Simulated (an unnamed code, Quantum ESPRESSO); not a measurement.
# blue phosphorene, 3×3 cell, one P replaced by O: simulated STM images, part 4 of 5

Wanted: constant-height and constant-current maps of blue phosphorene, 3×3 cell, one P replaced by O.

Quantum ESPRESSO 7.5; plane-wave DFT, LDA, GBRV ultrasoft pseudopotentials; geometry and cross-check by the unnamed code with PAW datasets.

So far. Step 2 (Geometry from the unnamed code): The relaxation lowers the energy by 59 meV an atom. Step 4 (Electrostatic potential): The vacuum is flat to 0.9 meV/Å, so its level is well defined. Inside the slab the curve depends on the local part of the pseudopotentials; only the vacuum level has a meaning of its own.

## 8. States from -0.4 to 0.4 eV

File ildos2.in:

```
&inputpp
  prefix = 'nscf'
  outdir = './out'
  filplot = 'ildos2.dat'
  plot_num = 10
  emin = -2.7247
  emax = -1.9247
/
```

Started as:

```console
$ OMP_NUM_THREADS=1 mpirun -n 4 pp.x -in ildos2.in > ildos2.out
```

This step gave:

```
corrugation, -0.4 to 0.4 eV, current set at 2.5 Å                                   : 1.405 Å
decay constant κ of the states from -0.4 to 0.4 eV (the density falls as exp(−2κz)) : 1.345 Å⁻¹
```

Window -0.4 to 0.4 eV. Table of planar mean of the window's density by height over the top atom:

```tsv
height over the top atom (Å)	planar mean of the window's density (e/Å³)
1.50	1.3e-4
1.70	8.1e-5
1.90	4.9e-5
2.10	2.9e-5
2.30	1.7e-5
2.50	1.0e-5
2.70	6.0e-6
2.90	3.5e-6
3.10	2.0e-6
3.30	1.2e-6
3.50	7.0e-7
3.70	4.1e-7
3.90	2.4e-7
4.10	1.4e-7
4.30	8.2e-8
4.50	4.6e-8
4.70	2.5e-8
4.90	1.5e-8
```

Tip height over the top atom over a1 and a2. Window -0.4 to 0.4 eV about the Fermi level; constant current, set by the mean density at 2.5 Å.

Ten even steps from '_' (1.56 Å) to '@' (2.94 Å), each cell a mean:
```
==++**######%%%%%%%%%%@@@@@@@@@@@@@@%%%%%%%%%%%%####****++==
**####%%%%%%%%%%%%%%@@@@@@@@@@@@@@@@%%%%%%%%%%%%%%####**++++
####%%%%%%######%%%%@@@@@@@@@@@@@@%%%%######%%%%%%####******
##########******##%%@@@@@@@@@@%%%%##******##########********
******++====++**##%%@@@@@@@@%%##**++====++++******++++++++**
==----::::==++**%%%%%%@@%%%%##**++--::::----======------====
..__..::==++####%%%%%%%%%%%%##**++--..____......______......
..::==++**####%%%%%%%%%%%%%%####**==::..______......________
==++**##%%%%%%%%%%%%%%%%%%%%####**++--..____::::::::..____..
**####%%%%%%##########%%%%%%%%##**++--..__..------::..__::==
####%%%%####********####%%%%####**++--____::::--::____::++**
########****++++++****########**++==::____......__..--++****
****++++++++++++++++++**********++==--..________::==++******
====++++++++++++++====++++********++--..____..--++********++
====++++++++++++++====++****####**++--..__::==++######**++==
==++++++++++++++++==++**########**++::__::==**########**++==
++++********++++++++**####%%%%##**==....==**##%%%%##****++++
++++******++++++++++**##%%%%####++--::==**##%%%%%%##**++++++
++++++++++++++++++**##%%%%%%##**++==++**##%%%%%%##**++++++++
++++++++++++++++**####%%%%%%##********##%%%%%%##****++++++++
====++++++++++**####%%%%%%%%%%######%%%%%%%%%%##****++++++++
====++++****####%%%%%%%%%%%%%%%%%%%%%%%%%%%%%%####****++++==
```
Columns: a1 from 0 to 0.978; rows upwards: a2 from 0 to 0.978.

## 9. The same in the unnamed code

A second code with its own PAW datasets, on the same atoms.

Level of this step: plane-wave DFT, PBE, unnamed-code PAW (unnamed code).

File input.yaml:

```yaml
crystal:
  lattice:
    - [9.84, 0.0, 0.0]
    - [-4.92, 8.5216899732, 0.0]
    - [0.0, 0.0, 16.24]
  atoms:
    - { symbol: P, position: [0.2204456888, 0.1128876445, 0.4595459298] }
    - { symbol: P, position: [0.2204456888, 0.4408913777, 0.4595459298] }
    - { symbol: P, position: [0.2266531145, 0.7799932239, 0.4670837265] }
    - { symbol: P, position: [0.5533401094, 0.1066802188, 0.4670837265] }
    - { symbol: P, position: [0.5570333788, 0.4451833561, 0.4642685426] }
    - { symbol: P, position: [0.5533401094, 0.7799932239, 0.4670837265] }
    - { symbol: P, position: [0.8924419556, 0.1128876445, 0.4595459298] }
    - { symbol: P, position: [0.8881499773, 0.4451833561, 0.4642685426] }
    - { symbol: P, position: [0.8881499773, 0.7762999546, 0.4642685426] }
    - { symbol: O, position: [0.1111111111, 0.2222222222, 0.4992590435], spin: 1.0 }
    - { symbol: P, position: [0.1106061285, 0.5474772689, 0.5400176433] }
    - { symbol: P, position: [0.1106061285, 0.8964621929, 0.5400176433] }
    - { symbol: P, position: [0.4368711404, 0.2227272049, 0.5400176433] }
    - { symbol: P, position: [0.4368711404, 0.5474772689, 0.5400176433] }
    - { symbol: P, position: [0.4444444444, 0.8888888889, 0.5461400469] }
    - { symbol: P, position: [0.7858560645, 0.2227272049, 0.5400176433] }
    - { symbol: P, position: [0.7777777778, 0.5555555556, 0.5418004533] }
    - { symbol: P, position: [0.7858560645, 0.8964621929, 0.5400176433] }
magnetization:
  spin_polarized: true
kpoints:
  mp_grid: { grid: [5, 5, 1] }
hamiltonian:
  xc: pbe
scf:
  occupations: { method: fermi_dirac, width: 0.05 }
  convergence: { dr2_threshold: 1.0e-08 }
output:
  band_densities:
    - { e_range: [-1.0, 0.0] }
    - { e_range: [0.0, 1.0] }
    - { e_range: [-0.4, 0.4] }
  write_potential: true
  write_density: true
  volumetric_format: npy
```

Started as:

```console
$ dft run input.yaml --threads 4 --pin off --max-ram 8192MiB --backend cpu --events-out ev --progress --plain --runs-dir out
```

Numbers of over 12 decimals in the logs are rounded to 6 here.

Log:

```text
[...]
Crystal: 18 atoms, lattice volume = 1361.780 Å³
Basis set: ecut = 420 eV, 26719 PW (Γ)
Bands: 64, of which v1, the nominal top of the filled ones, is band 46 counted from 1 (45 counted from 0)
Symmetry: 6 space group operations
[...]
k-points: 5 of 25 (time reversal used)
[...]
Starting moments: Σ|m| = 1 μB on 1 of 18 sites
[...]
SCF iter   1: F=—  HF=-13412.413352 eV  |F-HF|=—  |Δ(HF+E_count)|=         —  Δρ=1.65e-2 (↑1.02e-2 ↓1.65e-2)  dr2=6.57e0  dr2_m=5.41e-1  M=0.225 μB ∫|m|=0.324 μB  β_m=0.30  ethr=3.10e-3  ⟨swp⟩=8.7  Hψ=3675  notcnv=0  defer=11
[...]
SCF iter  20: F=-13411.173365 eV  HF=-13411.173365 eV  |F-HF|=2.22e-10  |Δ(HF+E_count)|=   5.20e-9  Δρ=7.11e-8 (↑7.11e-8 ↓3.98e-8)  dr2=2.30e-10  dr2_m=1.95e-11  M=0.000 μB ∫|m|=0.000 μB  ethr=8.37e-12  ⟨swp⟩=2.4  Hψ=1140  notcnv=0
SCF 1 converged in 20 iterations: F = -13411.173365 eV  dr2 = 2.30e-10
[...]
WARN: The output density's exchange-correlation potential varies sharply where the density is thin. Do not read a vacuum level from v_tot or v_xc, or from such a field of the output density. On a cell that repeats whose density bears no net charge and no dipole along the vacuum's axis use v_es (v_loc + v_h of the components); under efield.dipole_correction with no amplitude use v_es + v_field, which holds any externa [...]
SCF converged after 20 iterations
Magnetization: 0.0000 μB (45.5000 up, 45.5000 down)
Absolute magnetization: 0.0000 μB (∫|ρ↑−ρ↓|, with the PAW one-centre terms)
[...]
Per-site moments (μB) at R_I (Å): [(1.9823080242412523e-6, 0.813402), (1.982308024261981e-6, 0.813402), (7.109889041352513e-7, 0.930906), (7.109889041268413e-7, 0.930906), (1.0882205580666133e-7, 0.932900), (7.109889041319323e-7, 0.930906), (1.9823080242528173e-6, 0.813402), (1.0882205582767975e-7, 0.932900), (1.0882205577537505e-7, 0.932900), (1.8836724192828223e-6, 0.813402), (-1.874896693834321e-8, 0.932435), (-1.874896696444148e-8, 0.932435), (-1.8748966991556872e-8, 0.932435), (-1.8748966932680294e-8, 0.932435), (-1.7076242887225533e-7, 0.930906), (-1.8748966950858206e-8, 0.932435), (-6.404506539322372e-8, 0.933743), (-1.8748966953499083e-8, 0.932435)]
Free energy (F): -13411.173365 eV
[...]
Internal energy: -13411.144432 eV  (E = F + TS)
E sigma→0 (E₀):  -13411.158899 eV
Entropy (-TS):   -0.028934 eV (-1.607 meV/atom)
Fermi energy:    -2.067802 eV
[...]
--- Band table (eV; the first three rows and the last of 10) ---
  k-point 0 ↑: bands = [... 42 lower, -3.4043, -3.3034, -3.3034, -2.8181, -1.1379, -1.1379, -1.0672, -1.0672, ... 14 higher]
  k-point 1 ↑: bands = [... 42 lower, -3.3484, -3.1951, -3.1542, -2.5485, -1.0733, -0.8545, -0.7791, -0.6600, ... 14 higher]
  k-point 2 ↑: bands = [... 42 lower, -3.2801, -3.1582, -3.1282, -2.0134, -1.0474, -0.5188, -0.2977, -0.2124, ... 14 higher]
  k-point 4 ↓: bands = [... 42 lower, -3.2572, -3.2015, -3.1486, -1.6580, -1.0086, -0.3448, -0.0382, -0.0315, ... 14 higher]
--- Band densities, each state counted as filled ---
  window                                       electrons  max residual (eV)  cut levels
  e_range: [-1, 0]                   0.520000 + 0.520000             1.5e-5           0
  e_range: [0, 1]                    0.880000 + 0.880000             2.5e-4           0
  e_range: [-0.4, 0.4]               0.480000 + 0.480000             4.0e-5           0
```

Run time: 46 s. Hardware: 4 threads; peak memory 2.6 GiB; 2.9 min of CPU time.

Read from the output:

| Property | Result |
| --- | --- |
| free energy | -13411.1734 eV |
| energy at zero smearing | -13411.1589 eV |
| smearing term TS | 0.02893 eV |
| Fermi energy | -2.068 eV |
| corrugation, -1 to 0 eV, current set at 3.5 Å | 2.423 Å |
| decay constant κ of the states from -1 to 0 eV (the density falls as exp(−2κz)) | 1.295 Å⁻¹ |
| apparent barrier height (κ/0.512)², -1 to 0 eV | 6.393 eV |
| corrugation, 0 to 1 eV, current set at 2.5 Å | 0.8025 Å |
| corrugation, 0 to 1 eV, current set at 3.5 Å | 0.8914 Å |
| decay constant κ of the states from 0 to 1 eV (the density falls as exp(−2κz)) | 1.238 Å⁻¹ |
| apparent barrier height (κ/0.512)², 0 to 1 eV | 5.841 eV |
| corrugation, -0.4 to 0.4 eV, current set at 2.5 Å | 1.480 Å |
| corrugation, -0.4 to 0.4 eV, current set at 3.5 Å | 1.813 Å |
| decay constant κ of the states from -0.4 to 0.4 eV (the density falls as exp(−2κz)) | 1.303 Å⁻¹ |

Tip height over the top atom over a1 and a2. Window -1 to 0 eV about the Fermi level; constant current, set by the mean density at 3.5 Å.

Values in Å, 12 rows by 16 columns, each cell a mean:
```
3.09 3.23 3.40 3.59 3.78 3.94 4.05 4.11 4.09 4.01 3.87 3.70 3.51 3.33 3.16 3.05
3.28 3.41 3.55 3.71 3.89 4.03 4.11 4.12 4.05 3.92 3.75 3.58 3.44 3.31 3.21 3.19
3.17 3.32 3.52 3.73 3.91 4.02 4.05 4.01 3.89 3.71 3.49 3.29 3.15 3.06 3.03 3.06
2.71 3.21 3.51 3.72 3.84 3.89 3.88 3.80 3.64 3.38 2.94 2.46 2.63 2.76 2.69 2.39
2.96 3.36 3.54 3.63 3.66 3.67 3.65 3.58 3.42 3.09 2.43 2.54 2.95 2.97 2.70 2.29
3.27 3.38 3.39 3.34 3.31 3.36 3.40 3.39 3.25 2.95 2.72 2.94 3.05 2.93 2.74 2.97
3.20 3.13 3.03 2.95 2.96 3.07 3.17 3.22 3.15 2.92 2.69 2.71 2.72 2.81 3.03 3.18
2.98 3.01 3.05 3.05 3.01 2.96 3.05 3.19 3.19 2.97 2.38 2.27 2.87 3.15 3.19 3.08
3.06 3.17 3.21 3.16 3.04 2.99 3.18 3.35 3.34 3.18 3.03 3.17 3.34 3.33 3.15 2.98
3.15 3.23 3.20 3.09 2.97 3.14 3.41 3.53 3.53 3.49 3.50 3.53 3.49 3.29 3.02 3.01
3.11 3.12 3.04 2.94 3.11 3.45 3.65 3.75 3.78 3.78 3.76 3.68 3.50 3.18 2.93 3.01
2.98 2.99 3.04 3.24 3.53 3.74 3.89 3.97 4.00 3.96 3.87 3.73 3.50 3.22 3.01 2.97
```
Columns: a1 from 0 to 0.972; rows upwards: a2 from 0 to 0.972.

Tip height over the top atom over a1 and a2. Window 0 to 1 eV about the Fermi level; constant current, set by the mean density at 2.5 Å.

Ten even steps from '_' (1.92 Å) to '@' (2.72 Å), each cell a mean:
```
####%%%%@@@@@@@@@@@@@@@@%%####**======++**##%%%%@@@@@@@@@@@@@@@@%%%%####
%%%%@@@@@@@@@@@@@@%%%%####**++==----==++**####%%%%@@@@@@@@@@@@@@@@%%%%%%
@@@@@@@@@@@@%%%%####**++++====------==++++****##%%%%@@@@@@@@@@@@%%%%%%%%
%%%%%%%%%%####**++==========================++**##%%%%%%%%%%%%%%%%##%%%%
##%%######**++========++++******++++========++****####%%########****####
**##******++++==++++**##########****++====++++******##******++++++++****
****************####%%%%@@@@%%%%####******************++++========++++**
****########%%%%@@@@@@@@@@@@@@@@%%%%########******++++==--------==++++**
**##%%%%%%@@@@@@@@@@@@@@@@@@@@@@@@@@%%%%####****++==--::::..::--==++++**
##%%@@@@@@@@@@@@@@@@@@@@@@@@@@@@@@@@@@%%##****++==--::......::--==++**##
%%@@@@@@@@@@@@%%%%%%%%%%@@@@@@@@@@@@%%%%##**++==--::::::::::--====++**##
@@@@@@%%%%####********##%%%%@@@@@@%%%%##**++++==----------====++**####%%
%%%%####**++==----==++**####%%%%%%%%%%##****++++++====++++++****##%%%%%%
##**++==--::......::--++**##%%%%%%%%%%####******++++++****####%%%%%%%%%%
++==::..________..::--==**##%%%%@@@@%%%%####**********##%%%%%%@@@@%%##**
--::..____________..--++**##%%@@@@@@@@%%####******####%%@@@@@@@@%%##**++
..______________..::==++##%%@@@@@@@@%%%%##********##%%@@@@@@@@@@%%**==--
________________..--++##%%@@@@@@@@%%%%**++++++**##%%@@@@@@@@@@%%**==::..
______________..--++**%%@@@@@@@@@@%%**++====++**##%%@@@@@@@@%%##++--..__
..........::--==++##%%@@@@@@@@@@%%**++==--==**##%%@@@@@@@@@@%%**++--::..
--------==++**##%%%%@@@@@@@@@@%%##++======++##%%@@@@@@@@@@@@%%##**++==--
++++****####%%@@@@@@@@@@@@@@%%##**++====++**%%%%@@@@@@@@@@@@%%%%##****++
```
Columns: a1 from 0 to 0.972; rows upwards: a2 from 0 to 0.972.

(Continued in part 5 of 5.)

[Logs are printed without paths, hosts, clocks, repeated set-up lines and the standing remarks that a program may print on its own settings, such as how far it seeks lower states.]

[Hosts, paths, dates, database ids (printed as entryN), source tags and the programs' standing remarks are cut or masked in the printed files.]

[Maps of the electrostatic potential energy from the unnamed code leave out the sawtooth potential of an applied field or a dipole correction, so their vacuum need not be flat; planar profiles and work functions include it.]
